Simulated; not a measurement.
**Simulated STM of Pt(533)**

What would an STM show on Pt(533) at several biases?

Main program and level: unnamed code; plane-wave DFT, r2SCAN, built-in PAW, in the first sound run; inputs show where later runs differ.

## Step 1: Set-up

The cell holds 11 atoms: 11 Pt. Cell: a = 2.772 Å, b = 9.193 Å, c = 22.978 Å, α = 90.0°, β = 90.0°, γ = 98.7°. Vacuum lies along c.

## Step 2: Relaxation

The structure is relaxed first, because levels and dipoles at a surface follow the positions of the outer atoms.

The input, input.yaml:

```yaml
crystal:
  lattice:
    - [2.77185858, 0.0, 0.0]
    - [-1.38592929, 9.08814613, 0.0]
    - [0.0, 0.0, 22.977943957]
  atoms:
    - { symbol: Pt, position: [0.11627907, 0.23255814, 0.3699199552] }
    - { symbol: Pt, position: [0.48837209, 0.97674419, 0.3959359642] }
    - { symbol: Pt, position: [0.86046512, 0.72093023, 0.4219519731] }
    - { symbol: Pt, position: [0.23255814, 0.46511628, 0.4479679821] }
    - { symbol: Pt, position: [0.60465116, 0.20930233, 0.473983991] }
    - { symbol: Pt, position: [0.97674419, 0.95348837, 0.5] }
    - { symbol: Pt, position: [0.34883721, 0.69767442, 0.526016009] }
    - { symbol: Pt, position: [0.72093023, 0.44186047, 0.5520320179] }
    - { symbol: Pt, position: [0.09302326, 0.18604651, 0.5780480269] }
    - { symbol: Pt, position: [0.46511628, 0.93023256, 0.6040640358] }
    - { symbol: Pt, position: [0.8372093, 0.6744186, 0.6300800448] }
kpoints:
  mp_grid: { grid: [10, 3, 1] }
hamiltonian:
  xc: r2scan
scf:
  occupations: { method: fermi_dirac, width: 0.1 }
  convergence: { dr2_threshold: 1.0e-08 }
efield:
  axis: 3
  dipole_correction: true
  ramp_position: 0.97
  ramp_width: 0.06
relax:
  f_tol: 0.015
  max_steps: 90
  constraints: [{ sites: [0, 1, 2] }]
output:
  write_potential: true
  write_density: true
  volumetric_format: npy
```

Started as:

```console
> dft run input.yaml --threads 4 --pin off --max-ram 12288MiB --backend cpu --events-out ev --progress --plain --runs-dir out
```

Numbers of over 12 decimals in the logs are rounded to 6 here.

The log of the run:

```text
Warning: crystal.symmetry: narrowed to the stabiliser of the k-point mesh — unitary ops 2 → 1; excluded 1 operation that carries a point of the 10×3×1 mesh (shift [0, 0, 0]) off the mesh (the run samples exactly the mesh kpoints.mp_grid names, as under crystal.symmetry.detect: false, and its converged state has the mesh's symmetry, not the crystal's; ε∞, the Born charges and the force constants of a linear response (`dielectric:` by the response, `phonons.method: dfpt`) are averaged over those of the crystal's operations that the state keeps within a tolerance, where `mesh_tensors`, `unaveraged_element` or `gamma_mean_max_change_ev_ang2` stands beside them; [rest of the remark cut]
Engine: dft, aarch64-unknown-linux-gnu
Pseudopotentials: kind: paw
Pseudopotential: Pt, paw, valence charge 18, recommended cutoff 500 eV (meta_gga), Pt.paw
Functional definition: r2SCAN
  parameter k0 = 0.174
  parameter k1 = 0.065
  parameter a1 = 4.9479
  exchange = r2scan_x(k0 = k0, k1 = k1, a1 = a1)
  correlation = r2scan_c
Crystal: 11 atoms, lattice volume = 578.839 Å³
Basis set: ecut = 500 eV, 14591 PW (Γ), exchange–correlation on 96×288×720 points (64 copies of the dense FFT grid, shifted against one another)
Bands: 119, of which v1, the nominal top of the filled ones, is band 99 counted from 1 (98 counted from 0)
Symmetry: 1 space group operations
k-points: 16 of 30 (time reversal used)
Non-local potential: Pt, projectors of the file, l = 0: 3, l = 1: 2, l = 2: 2, l = 3: 1
PAW form: soft (Blöchl's): semilocal exchange-correlation on the pseudo side does not see the compensation charge
PAW frozen core: Pt, regenerated for the run's functional (the file was generated under x = pbe(κ = 0.804, μ = 0.219515), c = pbe(β = 0.066725))
PAW one-centre angular grid: Pt, 590 points (default); XC on 160 Gauss nodes
Initial density: superposition of atomic densities (neutral atoms: chi_scale 0, normalization atom), corrected by the library's trained network
Initial wavefunctions: pseudopotential atomic-orbital guess
Functional: x = r2scan, c = r2scan; τ floored in thin density (d = 2e-4 eV/Å³)
SCF iter   1: F=—  HF=-137898.766355 eV  |F-HF|=—  |Δ(HF+E_count)|=         —  Δρ=1.01e-2  dr2=6.11e-1  dr2_τ=1.40e-1  ethr=1.77e-3  p=-0.000 e·Å  D=-1.12e-10 V/Å  ΔV_dip=0.00 eV  dr2_dipole=1.60e-7  V_vac-E_F(+/−)=5.63/5.63 eV  ⟨swp⟩=7.6  Hψ=8171  notcnv=0  defer=75
efield: sawtooth ramp at fractional position 0.9700 (set: `efield.ramp_position`, or a place that a band, a saddle search or an elastic batch's reference lends), width 0.0600; the density the first Hamiltonian is built on has a dipole p = -0.000 e·Å; the dipole correction subtracts the counter field D = -1.12e-10 V/Å, which shifts the + side's vacuum level by +0.00 eV against the − side's; the planar-averaged density in the ramp window peaks in size at 6.0e-6 e/Å³
preconditioner: auto → LDOS  [metal: Δε(μ)=0.011 eV  Ē_g=7.299 eV  σ=0.100 eV  W_gap=0.03  n_scr=86 (ndim 8)  ℏωp=16.2 eV  f_vac=0.641  D(μ)=17.74/eV (n_scr^D=106)  β→1.0]
SCF iter   2: F=—  HF=-137898.908999 eV  |F-HF|=—  |Δ(HF+E_count)|=   1.43e-1  Δρ=7.75e-3  dr2=3.31e-1  dr2_τ=5.09e-2  ethr=3.09e-4  p=-0.000 e·Å  D=-8.55e-6 V/Å  ΔV_dip=0.00 eV  dr2_dipole=1.56e-6  V_vac-E_F(+/−)=5.61/5.61 eV  ⟨swp⟩=2.3  Hψ=3750  notcnv=0  defer=126
SCF iter   3: F=—  HF=-137898.816755 eV  |F-HF|=—  |Δ(HF+E_count)|=   9.22e-2  Δρ=1.48e-3  dr2=4.23e-2  dr2_τ=1.89e-3  ethr=1.67e-4  p=0.000 e·Å  D=4.52e-6 V/Å  ΔV_dip=-0.00 eV  dr2_dipole=5.32e-9  V_vac-E_F(+/−)=5.62/5.62 eV  ⟨swp⟩=2.9  Hψ=4435  notcnv=0  defer=126
SCF iter   4: F=—  HF=-137898.814924 eV  |F-HF|=—  |Δ(HF+E_count)|=   1.83e-3  Δρ=7.54e-4  dr2=6.29e-3  dr2_τ=3.78e-4  ethr=2.14e-5  p=0.000 e·Å  D=9.78e-6 V/Å  ΔV_dip=-0.00 eV  dr2_dipole=4.88e-8  V_vac-E_F(+/−)=5.65/5.65 eV  ⟨swp⟩=2.2  Hψ=2958  notcnv=0  defer=125
SCF iter   5: F=—  HF=-137898.814328 eV  |F-HF|=—  |Δ(HF+E_count)|=   5.95e-4  Δρ=2.94e-4  dr2=1.39e-3  dr2_τ=3.40e-5  ethr=3.18e-6  p=0.000 e·Å  D=5.48e-7 V/Å  ΔV_dip=-0.00 eV  dr2_dipole=8.64e-9  V_vac-E_F(+/−)=5.64/5.64 eV  ⟨swp⟩=2.0  Hψ=2647  notcnv=0  defer=125
SCF iter   6: F=—  HF=-137898.814361 eV  |F-HF|=—  |Δ(HF+E_count)|=   3.27e-5  Δρ=1.29e-4  dr2=3.09e-4  dr2_τ=5.98e-6  ethr=7.01e-7  p=0.000 e·Å  D=5.09e-6 V/Å  ΔV_dip=-0.00 eV  dr2_dipole=2.85e-9  V_vac-E_F(+/−)=5.64/5.64 eV  ⟨swp⟩=1.8  Hψ=2050  notcnv=0  defer=125
SCF iter   7: F=—  HF=-137898.814341 eV  |F-HF|=—  |Δ(HF+E_count)|=   2.02e-5  Δρ=5.75e-5  dr2=6.65e-5  dr2_τ=1.08e-6  ethr=1.56e-7  p=-0.000 e·Å  D=-1.02e-6 V/Å  ΔV_dip=0.00 eV  dr2_dipole=1.63e-10  V_vac-E_F(+/−)=5.64/5.64 eV  ⟨swp⟩=1.9  Hψ=2545  notcnv=0  defer=125
SCF iter   8: F=—  HF=-137898.814347 eV  |F-HF|=—  |Δ(HF+E_count)|=   5.82e-6  Δρ=1.90e-5  dr2=6.75e-6  dr2_τ=2.78e-7  ethr=3.36e-8  p=0.000 e·Å  D=8.81e-7 V/Å  ΔV_dip=-0.00 eV  dr2_dipole=9.73e-11  V_vac-E_F(+/−)=5.63/5.63 eV  ⟨swp⟩=1.4  Hψ=1900  notcnv=0  defer=125
SCF iter   9: F=—  HF=-137898.814257 eV  |F-HF|=—  |Δ(HF+E_count)|=   9.00e-5  Δρ=5.20e-6  dr2=2.41e-7  dr2_τ=2.22e-8  ethr=3.41e-9  p=-0.000 e·Å  D=-3.20e-7 V/Å  ΔV_dip=0.00 eV  dr2_dipole=4.29e-11  V_vac-E_F(+/−)=5.64/5.64 eV  ⟨swp⟩=2.0  Hψ=2541  notcnv=0  defer=125
SCF iter  10: F=—  HF=-137898.814257 eV  |F-HF|=—  |Δ(HF+E_count)|=   1.31e-7  Δρ=1.65e-6  dr2=3.00e-8  dr2_τ=1.50e-9  ethr=1.22e-10  p=0.000 e·Å  D=9.08e-8 V/Å  ΔV_dip=-0.00 eV  dr2_dipole=9.04e-13  V_vac-E_F(+/−)=5.64/5.64 eV  ⟨swp⟩=2.0  Hψ=2887  notcnv=0  defer=125
SCF iter  11: F=-137898.814257 eV  HF=-137898.814257 eV  |F-HF|=1.66e-9  |Δ(HF+E_count)|=   1.98e-8  Δρ=6.79e-7  dr2=5.94e-9  dr2_τ=3.01e-10  ethr=5.05e-12  p=-0.000 e·Å  D=-9.80e-8 V/Å  ΔV_dip=0.00 eV  dr2_dipole=2.60e-12  V_vac-E_F(+/−)=5.64/5.64 eV  ⟨swp⟩=10.0  Hψ=13305  notcnv=0
SCF 1 converged in 11 iterations: F = -137898.814257 eV  dr2 = 5.94e-9
  greatest PAW one-centre occupation: 1.000 electrons in one spin orbital (limit 2), on the Pt atom at site 6 (counted from 0), in its partial waves of l = 0
relax step   1: F+E_penalty+E_count = -137898.81425699 eV  Δ(F+E_penalty+E_count) = +0.000e0 eV  max|allowed force component| = 1.257e0 eV/Å  Δτ_max = 0.0000 Å  (11 SCF iters, accepted)
Initial density: handed on by an earlier stage of this run
Initial wavefunctions: those handed on with the density
iter 1 solved again at ethr=3.04e-3 eV; its pass at ethr=3.10e-3 eV (dr2=6.02e0 eV) is discarded
[...]
iter 1 solved again at ethr=1.62e-12 eV; its pass at ethr=3.10e-3 eV (dr2=3.21e-9 eV) is discarded
SCF iter   1: F=—  HF=-137899.207524 eV  |F-HF|=—  |Δ(HF+E_count)|=         —  Δρ=4.33e-7  dr2=3.22e-9  dr2_τ=7.59e-11  ethr=1.62e-12  p=-0.001 e·Å  D=-4.12e-4 V/Å  ΔV_dip=0.01 eV  dr2_dipole=2.23e-11  V_vac-E_F(+/−)=5.69/5.68 eV  ⟨swp⟩=2.0  Hψ=6674  notcnv=0
efield: sawtooth ramp at fractional position 0.9700 (kept from the solve that this one continues, or follows in the run), width 0.0600; the density the first Hamiltonian is built on has a dipole p = -0.001 e·Å; the dipole correction subtracts the counter field D = -4.12e-4 V/Å, which shifts the + side's vacuum level by +0.01 eV against the − side's; the planar-averaged density in the ramp window peaks in size at 1.0e-6 e/Å³
preconditioner: auto → LDOS  [metal: Δε(μ)=0.022 eV  Ē_g=7.311 eV  σ=0.100 eV  W_gap=0.06  n_scr=86 (ndim 8)  ℏωp=16.2 eV  f_vac=0.642  D(μ)=16.05/eV (n_scr^D=86)  β→1.0]
iter 2 met the thresholds in force, and the SCF goes on: an eigenvalue changes by 4.75 meV, over its tolerance of 3.16 meV (output.eigenvalues, Limitations)
SCF iter   2: F=-137899.207524 eV  HF=-137899.207524 eV  |F-HF|=7.28e-10  |Δ(HF+E_count)|=  8.15e-10  Δρ=2.66e-7  dr2=9.39e-10  dr2_τ=3.72e-11  ethr=1.62e-12  p=-0.001 e·Å  D=-4.12e-4 V/Å  ΔV_dip=0.01 eV  dr2_dipole=1.38e-11  V_vac-E_F(+/−)=5.69/5.68 eV  ⟨swp⟩=8.2  Hψ=11169  notcnv=0
iter 3 met the thresholds in force, and the SCF goes on: an eigenvalue changes by 4.36 meV, over its tolerance of 3.16 meV (output.eigenvalues, Limitations)
SCF iter   3: F=-137899.207524 eV  HF=-137899.207524 eV  |F-HF|=6.69e-10  |Δ(HF+E_count)|=  5.24e-10  Δρ=1.84e-7  dr2=5.99e-10  dr2_τ=3.04e-11  ethr=1.00e-12  p=-0.001 e·Å  D=-4.12e-4 V/Å  ΔV_dip=0.01 eV  dr2_dipole=6.11e-12  V_vac-E_F(+/−)=5.69/5.68 eV  ⟨swp⟩=6.3  Hψ=11266  notcnv=0
Mixer restart at iter 3: flushing history
SCF iter   4: F=-137899.207524 eV  HF=-137899.207524 eV  |F-HF|=1.99e-7  |Δ(HF+E_count)|=   6.14e-9  Δρ=1.87e-6  dr2=1.68e-7  dr2_τ=2.76e-9  ethr=1.00e-12  p=-0.001 e·Å  D=-4.14e-4 V/Å  ΔV_dip=0.01 eV  dr2_dipole=3.42e-8  V_vac-E_F(+/−)=5.69/5.68 eV  ⟨swp⟩=2.9  Hψ=3878  notcnv=0  κ⁻¹=1.0e0(r=1)
SCF iter   5: F=-137899.207524 eV  HF=-137899.207524 eV  |F-HF|=1.83e-7  |Δ(HF+E_count)|=   1.72e-9  Δρ=1.54e-6  dr2=1.42e-7  dr2_τ=1.87e-9  ethr=1.00e-12  p=-0.001 e·Å  D=-4.09e-4 V/Å  ΔV_dip=0.01 eV  dr2_dipole=4.32e-8  V_vac-E_F(+/−)=5.69/5.68 eV  ⟨swp⟩=2.0  Hψ=2701  notcnv=0  κ⁻¹=2.8e-2(r=2)
SCF iter   6: F=-137899.207524 eV  HF=-137899.207524 eV  |F-HF|=1.79e-8  |Δ(HF+E_count)|=   2.71e-9  Δρ=7.12e-7  dr2=1.70e-8  dr2_τ=3.94e-10  ethr=1.00e-12  p=-0.001 e·Å  D=-4.12e-4 V/Å  ΔV_dip=0.01 eV  dr2_dipole=1.20e-9  V_vac-E_F(+/−)=5.69/5.68 eV  ⟨swp⟩=2.0  Hψ=2718  notcnv=0  κ⁻¹=2.8e-3(r=3)
SCF iter   7: F=-137899.207524 eV  HF=-137899.207524 eV  |F-HF|=1.06e-8  |Δ(HF+E_count)|=  2.04e-10  Δρ=6.56e-7  dr2=1.08e-8  dr2_τ=3.41e-10  ethr=1.00e-12  p=-0.001 e·Å  D=-4.12e-4 V/Å  ΔV_dip=0.01 eV  dr2_dipole=1.04e-11  V_vac-E_F(+/−)=5.69/5.68 eV  ⟨swp⟩=2.0  Hψ=2606  notcnv=0  κ⁻¹=7.1e-4(r=4)
SCF iter   8: F=-137899.207524 eV  HF=-137899.207524 eV  |F-HF|=3.90e-9  |Δ(HF+E_count)|=  4.95e-10  Δρ=3.89e-7  dr2=4.03e-9  dr2_τ=1.21e-10  ethr=1.00e-12  p=-0.001 e·Å  D=-4.12e-4 V/Å  ΔV_dip=0.01 eV  dr2_dipole=6.81e-12  V_vac-E_F(+/−)=5.69/5.68 eV  ⟨swp⟩=7.6  Hψ=11571  notcnv=0
SCF 7 converged in 8 iterations: F = -137899.207524 eV  dr2 = 4.03e-9
NSCF: frozen V_eff on 16 k-points
the band table was solved once a step of the walk had ended and its energy, with any forces and stress, was formed, with the checks that follow a solve (8320 applications of the Hamiltonian). They found nothing against the state; the energy, forces and stress were not computed again (output.eigenvalues in the input reference)
WARN: The output density's exchange-correlation potential varies sharply where the density is thin. Do not read a vacuum level from v_tot or v_xc, or from such a field of the output density. On a cell that repeats whose density bears no net charge and no dipole along the vacuum's axis use v_es (v_loc + v_h of the components); under efield.dipole_correction with no amplitude use v_es + v_field, which holds any externa [...]
SCF converged after 8 iterations
an eigenvalue changed by more than its tolerance at an iteration that met the thresholds in force, so the SCF went on 2 times, its first undamped step at iteration 3: the last check found none over its tolerance
Free energy (F): -137899.207524 eV
Harris-Foulkes:  -137899.207524 eV  (|F-HF|=3.90e-9)
Internal energy: -137898.675774 eV  (E = F + TS)
E sigma→0 (E₀):  -137898.941649 eV
Entropy (-TS):   -0.531750 eV (-48.341 meV/atom)
Fermi energy:    2.501818 eV
Dipole field:    D = -0.000410 V/Å  (p = -0.001311 e·Å, saw-weighted, corrected)
Work function:   Φ+ = 5.6901 eV   Φ− = 5.6807 eV
Levels:          The Fermi level and band energies are counted from a zero that moves with the ramp; work functions are not
--- Per-component energies (eV) ---
  E_band       = -5602.088113
  E_kinetic    = 7001.847182
  E_local      = -289121.291310  (includes V_loc(G=0)·N_el)
  E_nonlocal   = 2226.986212
  E_hartree    = 140514.368809
  E_xc         = -2739.904539
  E_vxc        = -3697.958370  (∫ρ·V_xc dr)
  E_paw        = -104280.426632  (= ΣΔE_a)
  E_vpaw       = -3278.384531  (= ΣTr[D̂ρ^β])
  E_aug_tail   = 0.001657  (compensation charges beyond the density's cutoff)
  E_vtau       = 237.961879  (kinetic-family band-sum trace: ∫τ·v_τ [+ j·A + Jᵃ·Aᵃ] dr)
  E_efield     = 0.000000  (sawtooth field / dipole correction)
  E_vefield    = -0.001232  (∫n·V_field dr)
  E_ewald      = 108502.289285
  E_core_change = -2.546439  (= ΣΔE_core)
  E_smearing   = -0.531750  (= −TS)
  E_closure    = -0.000000  (closes the sum)
  Σ components = -137899.207524   (vs F -137899.207524, Δ=0.00e0)
--- Forces (eV/Å), atoms counted from 1 ---
  atom   1  Pt     0.00593725    -0.52343649     0.57199560
  atom   2  Pt    -0.00216103     0.10578405     0.03548090
  atom   3  Pt    -0.00289047     0.41575679    -0.59988844
  atom   4  Pt    -0.00052375     0.00258810    -0.00264921
  atom   5  Pt    -0.00135322     0.00203076     0.00617239
  atom   6  Pt    -0.00116572     0.00253970     0.00107820
  atom   7  Pt     0.00107472    -0.00089718    -0.00377281
  atom   8  Pt     0.00092373    -0.00097130     0.00188043
  atom   9  Pt    -0.00020414    -0.00121877     0.00013212
  atom  10  Pt     0.00264255    -0.00011740    -0.00459578
  atom  11  Pt    -0.00227991    -0.00205870    -0.00583210
  max |Σ_I F_I| component: 1.29e-6 eV/Å
--- Band table (eV; the first three rows and the last of 16) ---
  k-point 0: bands = [... 95 lower, 1.9044, 2.0060, 2.0080, 2.0613, 2.2202, 2.5184, 2.6493, 2.6958, ... 16 higher]
  k-point 1: bands = [... 95 lower, 2.0068, 2.1644, 2.2106, 2.3753, 2.4229, 2.4680, 2.5897, 2.7003, ... 16 higher]
  k-point 2: bands = [... 95 lower, 1.9097, 1.9786, 2.1433, 2.2438, 2.3009, 2.3809, 2.4859, 2.5902, ... 16 higher]
  k-point 15: bands = [... 95 lower, 2.7535, 2.8737, 3.0401, 3.1323, 4.3011, 4.6052, 4.8866, 5.1268, ... 16 higher]
--- Relaxed structure (6 steps of the walk, 6 accepted, 0 SCFs on fresh bases) ---
  F+E_penalty+E_count = -137899.20752395 eV   max|allowed force component| = 6.164e-3 eV/Å
  atoms:
    - { symbol: Pt, position: [0.116279, 0.232558, 0.3699199552] }
    - { symbol: Pt, position: [0.488372095, 0.97674419, 0.395936] }
    - { symbol: Pt, position: [0.860465115, 0.72093023, 0.4219519731] }
    - { symbol: Pt, position: [0.235955, 0.469756, 0.436170] }
    - { symbol: Pt, position: [0.616607, 0.231507, 0.475640] }
    - { symbol: Pt, position: [0.983135, 0.965725, 0.499491] }
    - { symbol: Pt, position: [0.344814, 0.692698, 0.522420] }
    - { symbol: Pt, position: [0.723696, 0.451720, 0.562926] }
    - { symbol: Pt, position: [0.100315, 0.203484, 0.581871] }
    - { symbol: Pt, position: [0.476514, 0.954536, 0.603426] }
    - { symbol: Pt, position: [0.851399, 0.704857, 0.622974] }
```

Run time: 11 min. Hardware: 4 threads of Arm Neoverse V1, shared host; peak memory 3.5 GiB; 41 min of CPU time.

The steps of the relaxation:

```
step  energy less that of the first step (eV)  largest force component (eV/Å)
   1                                   0.0000                          1.2574
   2                                  -0.3205                          0.7198
   3                                  -0.3828                          0.1016
   4                                  -0.3907                          0.1187
   5                                  -0.3930                          0.0327
   6                                  -0.3933                          0.0062
```

The atoms that moved most (Å):

```
atom      dx      dy      dz  length
Pt11  -0.003   0.277  -0.163   0.321
 Pt4   0.003   0.042  -0.271   0.274
 Pt8  -0.006   0.090   0.250   0.266
Pt10  -0.002   0.221  -0.015   0.221
 Pt5   0.002   0.202   0.038   0.205
 Pt9  -0.004   0.158   0.088   0.181
 Pt6   0.001   0.111  -0.012   0.112
 Pt7  -0.004  -0.045  -0.083   0.094
```

Numbers from this step:

| Item | Value |
| --- | --- |
| energy at zero smearing | -137898.9416 eV |
| work function, upper face | 5.690 eV |
| dipole along the normal | -0.001311 e·Å |

The relaxation took 6 steps and lowered the energy by 0.39 eV; the largest force on the free atoms ends at 0.0062 eV/Å.

The work function of the upper face is 5.69 eV.

[end of part 1 of 3]

[Logs are printed without paths, hosts, clocks, repeated set-up lines and the standing remarks that a program may print on its own settings, such as how far it seeks lower states.]

[Hosts, paths, dates, database ids (printed as entryN), source tags and the programs' standing remarks are cut or masked in the printed files.]
